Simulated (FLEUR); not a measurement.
## MnCuO2 (Crednerite): parallel and opposed starts

Does MnCuO2 (Crednerite) prefer parallel or opposed moments?

Calculated with FLEUR MaX-R8.1; PBEsol; all-electron FLAPW, Dirac cores, scalar-relativistic bands.

The database entry behind the starting cell differs from later determinations by our own check (a about 1 % short, old inner coordinates), so it need not match the best structure at ambient conditions.

### 1. The structure

Symmetry: C2/m, No. 12, monoclinic system. Conventional cell: a = 5.530 Å, b = 2.884 Å, c = 5.898 Å, α = 90.00°, β = 104.60°, γ = 90.00°. Mn has 6 O at 1.79 to 2.24 Å nearest. Nearest to Cu lie 2 O at 2.04 Å. O has 3 Mn at 1.79 to 2.24 Å and 1 Cu at 2.04 Å nearest. Farther neighbours and most contacts between anions are not listed.

### 2. Order 1, typed as ferro ++

The parallel start comes first: it shows whether parallel moments hold.

inpgen writes inp.xml from crystal.txt; cutoffs, mixing, functional, smearing and local orbitals are then set in the file. The k list default-1 (kpts.xml, not shown) is a Γ-centred 8×8×4 mesh; where the ranks do not divide the number of points, some are split in two of half the weight. The seed on Cu dies away in this run, so the pattern is judged on the other seeded atoms.

inp.xml

```
<?xml version="1.0" encoding="UTF-8" standalone="no"?>
<fleurInput fleurInputVersion="0.39">
   <comment>
      MnCuO2
   </comment>
   <calculationSetup>
      <cutoffs Kmax="4.4" Gmax="13.2" GmaxXC="13.2" numbands="0"/>
      <scfLoop itmax="130" minDistance="0.00002" maxIterBroyd="15" imix="Anderson" alpha="0.05" precondParam="0.0" spinf="2.0" sdNocoIR="T"/>
      <coreElectrons ctail="T" frcor="F" kcrel="0" coretail_lmax="0"/>
      <xcFunctional name="PBEs" relativisticCorrections="F"/>
      <magnetism jspins="2"/>
      <soc l_soc="F" theta="0.0" phi="0.0" spav="F"/>
      <expertModes spex="0" secvar="F"/>
      <geometryOptimization l_f="F" forcealpha="1.0" forcemix="BFGS" epsdisp="0.00001" epsforce="0.00001"/>
      <ldaU l_linMix="F" mixParam="0.05" spinf="1.0"/>
   </calculationSetup>
   <cell>
      <bzIntegration valenceElectrons="38.0" mode="hist" fermiSmearingEnergy="0.00293995">
         <kPointListSelection listName="default-1"/>
         <xi:include xmlns:xi="http://www.w3.org/2001/XInclude" href="kpts.xml"> </xi:include>
      </bzIntegration>
      <xi:include xmlns:xi="http://www.w3.org/2001/XInclude" href="sym.xml"> </xi:include>
      <bulkLattice scale="1.0">
         <bravaisMatrix>
            <row-1>    5.2250927345190004    -2.7249850716731996     0.0000000000000000</row-1>
            <row-2>    5.2250927345190004     2.7249850716731996     0.0000000000000000</row-2>
            <row-3>   -2.8094654196139293     0.0000000000000000    10.7857038621951915</row-3>
         </bravaisMatrix>
      </bulkLattice>
   </cell>
   <atomSpecies>
      <species name="Manganese 4.501" element="Mn" atomicNumber="25">
         <mtSphere radius="2.11" gridPoints="697" logIncrement="0.017"/>
         <atomicCutoffs lmax="8" lnonsphr="6"/>
         <electronConfig flipSpins="F">
            <coreConfig>(1s1/2) (2s1/2) (2p1/2) (2p3/2)</coreConfig>
            <valenceConfig>(3s1/2) (3p1/2) (3p3/2) (4s1/2) (3d3/2) (3d5/2)</valenceConfig>
            <stateOccupation state="(3d3/2)" spinUp="1.7505" spinDown="0.2495"/>
            <stateOccupation state="(3d5/2)" spinUp="3.0" spinDown="0.0"/>
         </electronConfig>
         <energyParameters s="4" p="4" d="3" f="4"/>
         <lo type="SCLO" l="0" n="3" eDeriv="0"/>
         <lo type="SCLO" l="1" n="3" eDeriv="0"/>
      </species>
      <species name="Copper (Cu1.000" element="Cu" atomicNumber="29">
         <mtSphere radius="2.57" gridPoints="849" logIncrement="0.015"/>
         <atomicCutoffs lmax="10" lnonsphr="8"/>
         <electronConfig flipSpins="F">
            <coreConfig>(1s1/2) (2s1/2) (2p1/2) (2p3/2) (3s1/2) (3p1/2) (3p3/2)</coreConfig>
            <valenceConfig>(4s1/2) (3d3/2) (3d5/2)</valenceConfig>
            <stateOccupation state="(4s1/2)" spinUp="1.0" spinDown="0.0"/>
         </electronConfig>
         <energyParameters s="4" p="4" d="3" f="4"/>
      </species>
      <species name="Oxygen (O)" element="O" atomicNumber="8">
         <mtSphere radius="1.19" gridPoints="395" logIncrement="0.026"/>
         <atomicCutoffs lmax="6" lnonsphr="4"/>
         <electronConfig flipSpins="F">
            <coreConfig>(1s1/2)</coreConfig>
            <valenceConfig>(2s1/2) (2p1/2) (2p3/2)</valenceConfig>
            <stateOccupation state="(2p1/2)" spinUp="0.666667" spinDown="0.666667"/>
            <stateOccupation state="(2p3/2)" spinUp="1.333333" spinDown="1.333333"/>
         </electronConfig>
         <energyParameters s="2" p="2" d="3" f="4"/>
      </species>
   </atomSpecies>
   <atomGroups>
      <atomGroup species="Manganese 4.501">
         <relPos label="                   1">.0000000000 .0000000000 .0000000000</relPos>
         <force calculate="T" relaxXYZ="TTT"/>
      </atomGroup>
      <atomGroup species="Copper (Cu1.000">
         <relPos label="                   2">1.000/2.000 1.000/2.000 1.000/2.000</relPos>
         <force calculate="T" relaxXYZ="TTT"/>
      </atomGroup>
      <atomGroup species="Oxygen (O)">
         <relPos label="                   3">.4160000000 .4160000000 .1430000000</relPos>
         <relPos label="                   4">-.4160000000 -.4160000000 -.1430000000</relPos>
         <force calculate="T" relaxXYZ="TTT"/>
      </atomGroup>
   </atomGroups>
   <output dos="F" band="F" slice="F">
      <bandDOS minEnergy="-.5*Htr" maxEnergy="0.5*Htr" sigma="0.015" storeEVData="T"/>
      <plotting iplot="0" polar="F">
         <plot TwoD="T" vec1="  1.0  0.0  0.0" vec2="  0.0  1.0  0.0" vec3="  0.0  0.0  1.0" zero="  0.0  0.0  0.0" file="plot"/>
      </plotting>
      <moessbauerParams electricFieldGradient="F" isomerShift="F" coreHyperfine="F" valenceHyperfine="F"/>
   </output>
</fleurInput>
```

crystal.txt

```
MnCuO2
&input film=F cartesian=F /
2.76500000000  -1.44200000000  0.00000000000
2.76500000000  1.44200000000  0.00000000000
-1.48670507490  0.00000000000  5.70754868750
1.8897261246
1.0 1.0 1.0

4
25 0.00000000000  0.00000000000  0.00000000000 : 4.501
29 0.50000000000  0.50000000000  0.50000000000 : 1.000
8 0.41600000000  0.41600000000  0.14300000000
8 0.58400000000  0.58400000000  0.85700000000

&kpt div1=8 div2=8 div3=4 gamma=T /
```

Launch:

```bash
$ OMP_NUM_THREADS=1 inpgen -f crystal.txt > inpgen.log  # inp.xml is then edited as shown
$ OMP_NUM_THREADS=1 mpirun -n 4 fleur_MPI > fleur.log
```

What it wrote:

```text
Welcome to FLEUR        (www.flapw.de)
      MaX-Release 8.1          (www.max-centre.eu)

 ========== k-point set info ==========
 Selected k-point list: default-1
 k-point list type: mesh
 0 x 0 x 0
 Number of k points: 80

 ------------Calculation Setup---------------------------
 Number of MPI-tasks      :            4
 Number of PE/node        :            4
 Number of OMP-threads    :            1
 k-points in parallel     :            4
 pe's per k-point         :            1
 No of k-point loops      :           20
 Eigenvalue solver        :       lapack
 Number of basis functions:          478
 Approximate size of matrices (H+S) per k-point:         0.003 GB
 --------------------------------------------------------
 Iteration:     1   Distance:     110.97403053 me/bohr^3
 Iteration:     2   Distance:      42.48354016 me/bohr^3
 Iteration:     3   Distance:      31.79611345 me/bohr^3
 Iteration:     4   Distance:      15.88072576 me/bohr^3
 Iteration:     5   Distance:      12.75530186 me/bohr^3
 Iteration:     6   Distance:      10.80315111 me/bohr^3
 Iteration:     7   Distance:      12.45120737 me/bohr^3
 Iteration:     8   Distance:       4.18684218 me/bohr^3
 Iteration:     9   Distance:       3.61517517 me/bohr^3
 Iteration:    10   Distance:       2.63394141 me/bohr^3
[... 12 iterations left out ...]
 Iteration:    23   Distance:       0.00183521 me/bohr^3
 Iteration:    24   Distance:       0.00040080 me/bohr^3
 Iteration:    25   Distance:       0.00050348 me/bohr^3
 Iteration:    26   Distance:       0.00016181 me/bohr^3
 Iteration:    27   Distance:       0.00006944 me/bohr^3
 Iteration:    28   Distance:       0.00003325 me/bohr^3
 Iteration:    29   Distance:       0.00002967 me/bohr^3
 Iteration:    30   Distance:       0.00002778 me/bohr^3
 Iteration:    31   Distance:       0.00002147 me/bohr^3
 Iteration:    32   Distance:       0.00000696 me/bohr^3

 ********************************************************************
 Run finished successfully
 Stop message:
   all done
 ********************************************************************

--- out.xml (last complete iteration) ---
<iteration numberForCurrentRun="   32" overallNumber="   32">
         [... left out ...]
         <bandgap value="0.0025423142" units="eV"/>
         <sumValenceSingleParticleEnergies value="-11.0625986475" units="Htr"/>
         <FermiEnergy value="0.3307498514" units="Htr"/>
         <valenceDensity>
            <mtCharges spin="1">
               <mtCharge atomType="1" total="8.3597414" s="1.1443479" p="3.1696426" d="3.9759475" f="0.0519263"/>
               <mtCharge atomType="2" total="5.2336203" s="0.2631510" p="0.1834092" d="4.7395263" f="0.0298697"/>
               <mtCharge atomType="3" total="1.8453820" s="0.5770481" p="1.2645709" d="0.0033291" f="0.0003668"/>
            </mtCharges>
            <mtCharges spin="2">
               <mtCharge atomType="1" total="5.0855066" s="1.1046051" p="3.1449270" d="0.7676664" f="0.0499646"/>
               <mtCharge atomType="2" total="5.1746898" s="0.2386380" p="0.1677138" d="4.7243106" f="0.0275680"/>
               <mtCharge atomType="3" total="1.7881274" s="0.5694731" p="1.2167908" d="0.0016827" f="0.0001499"/>
            </mtCharges>
            <spinDependentCharge spin="1" total="20.8577932" interstitial="3.5736674" mtSpheres="17.2841258"/>
            <spinDependentCharge spin="2" total="17.1422068" interstitial="3.3057556" mtSpheres="13.8364512"/>
            <totalCharge value="38.0000000000"/>
         </valenceDensity>
         [... left out ...]
         <allElectronCharges>
            <spinDependentCharge spin="1" total="36.8577931" interstitial="3.5743641" mtSpheres="33.2834290"/>
            <spinDependentCharge spin="2" total="33.1422068" interstitial="3.3064501" mtSpheres="29.8357568"/>
            <totalCharge value="69.9999999779"/>
         </allElectronCharges>
         <magneticMomentsInMTSpheres units="muBohr">
            <globalMagMoment atomType="1" vec="0.00000   0.00000   3.27423"/>
            <localMagMoment atomType="1" vec="0.00000   0.00000   3.27423"/>
            <globalMagMoment atomType="2" vec="0.00000   0.00000   0.05893"/>
            <localMagMoment atomType="2" vec="0.00000   0.00000   0.05893"/>
            <globalMagMoment atomType="3" vec="0.00000   0.00000   0.05725"/>
            <localMagMoment atomType="3" vec="0.00000   0.00000   0.05725"/>
         </magneticMomentsInMTSpheres>
         <moessbauerParams unitsHFF="kG" unitsIS="e/bohr^3" unitsEFG="Htr/bohr^2">
         </moessbauerParams>
         <totalEnergy value="    -2961.1551729013" units="Htr">
            <sumOfEigenvalues value="    -1691.0817605330">
               <coreElectrons value="-1680.0191618854"/>
               <valenceElectrons value="-11.0625986475"/>
            </sumOfEigenvalues>
            <densityCoulombPotentialIntegral value="-4519.1956473894"/>
            <densityEffectivePotentialIntegral value="-4694.6626440650"/>
            <chargeDenXCDenIntegral value="-134.0445738862"/>
            <FockExchangeEnergyValence value="0.0000000000"/>
            <FockExchangeEnergyCore value="0.0000000000"/>
            <atomTypeDependentContributions atomType="1">
               <electronNucleiInteractionDifferentMTs value="1378.3447762397"/>
               <MadelungTerm value="-11.2710450701"/>
            </atomTypeDependentContributions>
            <atomTypeDependentContributions atomType="2">
               <electronNucleiInteractionDifferentMTs value="1990.9148507722"/>
               <MadelungTerm value="-8.7306998567"/>
            </atomTypeDependentContributions>
            <atomTypeDependentContributions atomType="3">
               <electronNucleiInteractionDifferentMTs value="166.7738559214"/>
               <MadelungTerm value="-15.0584309923"/>
            </atomTypeDependentContributions>
            <tkbTimesEntropy value="0.0009721366"/>
            <freeEnergy value="-2961.1561450379"/>
            <extrapolationTo0K value="-2961.1556589696"/>
         </totalEnergy>
         <densityConvergence units="me/bohr^3">
            <chargeDensity spin="1" distance="0.0000058537"/>
            <chargeDensity spin="2" distance="0.0000032709"/>
            <overallChargeDensity distance="0.0000064412"/>
            <spinDensity distance="0.0000069599"/>
         </densityConvergence>
      </iteration>
```

It took 96 s on 4 MPI ranks of Intel Xeon Platinum 8488C (Sapphire Rapids), shared host; peak memory 0.4 GiB; 6.4 min of CPU time.

Spin moment in the muffin-tin sphere by atom:

```
atom  spin moment in the muffin-tin sphere (μB)
 Mn1                                       3.27
 Cu2                                       0.06
  O3                                       0.06
  O4                                       0.06
```

Read from the output:

* free energy: -80577.1636 eV
* program's band gap on this mesh (in a metal only a level spacing): 0.002542 eV
* magnetization: 3.716 μB
* final state: ferromagnetic

After 32 cycles the largest moment stands at 3.27 μB.

(Part 1 of 3 ends here.)

[Logs and program files are shortened in this print: banners, set-up blocks, solver, clock and traceback lines can be left out without a mark of their own.]

[Logs are printed without paths, hosts, clocks, repeated set-up lines and the standing remarks that a program may print on its own settings, such as how far it seeks lower states.]

[Hosts, paths, dates, database ids (printed as entryN), source tags and the programs' standing remarks are cut or masked in the printed files.]

[Where a cell is said to come from a database of computed structures, the database is the Materials Project.]
